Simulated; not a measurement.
Records of electronic-structure calculations.

```
Simulated STM of 2 layers of NaCl on Ag(100)
1.0
     3.98808    0.00000    0.00000
     0.00000    3.98808    0.00000
     0.00000    0.00000   28.55500
Ag Cl Na
8 2 2
Direct
  0.00000 0.50000 0.29767
  0.50000 0.00000 0.29767
  0.00000 0.00000 0.36929
  0.50000 0.50000 0.36929
  0.00000 0.50000 0.44308
  0.50000 0.00000 0.44308
  0.00000 0.00000 0.51396
  0.50000 0.50000 0.51910
  0.50000 0.50000 0.62133
  0.00000 0.00000 0.72122
  0.00000 0.00000 0.62279
  0.50000 0.50000 0.71741
# method: plane-wave DFT, PBE-D3(BJ), built-in PAW; Tersoff-Hamann images (and 2 further levels or steps)
# program: unnamed code
# settings of one run: cutoff 420 eV, 16×16×1 k-mesh, Fermi-Dirac occupations, smearing width 0.05 eV, surface 2 layers of NaCl on Ag(100), biases (-0.05, -0.4, -1.2, 0.05, 0.4, 1.2) V, heights (2.5, 4) Å, PAW set soft 2
# cost: 4 runs, 6.3 min in all on 4 threads of AMD EPYC 7B13 (Zen 3), shared host (the runs of this entry)
# notes: The program’s warnings: xc potential rough in thin density. Windows of 0.1 eV or less hold few states of the mesh, so their images are sensitive to sampling. The metal is strained in the plane to fit the layer, and one registry was run. Spin-orbit coupling is left out, which matters for the bands of elements this heavy.
# work function: 3.44 eV
# filled states, sample bias -0.05 V, setpoint the mean density at 2.5 Å: corrugation 0.26 Å, highest over Cl
# filled states, sample bias -0.05 V, setpoint the mean density at 4 Å: corrugation 0.095 Å, highest over Cl
# filled states, sample bias -0.4 V, setpoint the mean density at 2.5 Å: corrugation 0.23 Å, highest over Cl
# filled states, sample bias -0.4 V, setpoint the mean density at 4 Å: corrugation 0.080 Å, highest over Cl
# filled states, sample bias -1.2 V, setpoint the mean density at 2.5 Å: corrugation 0.27 Å, highest over Cl
# filled states, sample bias -1.2 V, setpoint the mean density at 4 Å: corrugation 0.088 Å, highest over Cl
# empty states, sample bias +0.05 V, setpoint the mean density at 2.5 Å: corrugation 0.29 Å, highest over Cl
# empty states, sample bias +0.05 V, setpoint the mean density at 4 Å: corrugation 0.11 Å, highest over Cl
# empty states, sample bias +0.4 V, setpoint the mean density at 2.5 Å: corrugation 0.33 Å, highest over Cl
# empty states, sample bias +0.4 V, setpoint the mean density at 4 Å: corrugation 0.13 Å, highest over Cl
# empty states, sample bias +1.2 V, setpoint the mean density at 2.5 Å: corrugation 0.19 Å, highest over Cl
# empty states, sample bias +1.2 V, setpoint the mean density at 4 Å: corrugation 0.064 Å, highest over Cl
```

[Logs are printed without paths, hosts, clocks, repeated set-up lines and the standing remarks that a program may print on its own settings, such as how far it seeks lower states.]

[Hosts, paths, dates, database ids (printed as entryN), source tags and the programs' standing remarks are cut or masked in the printed files.]
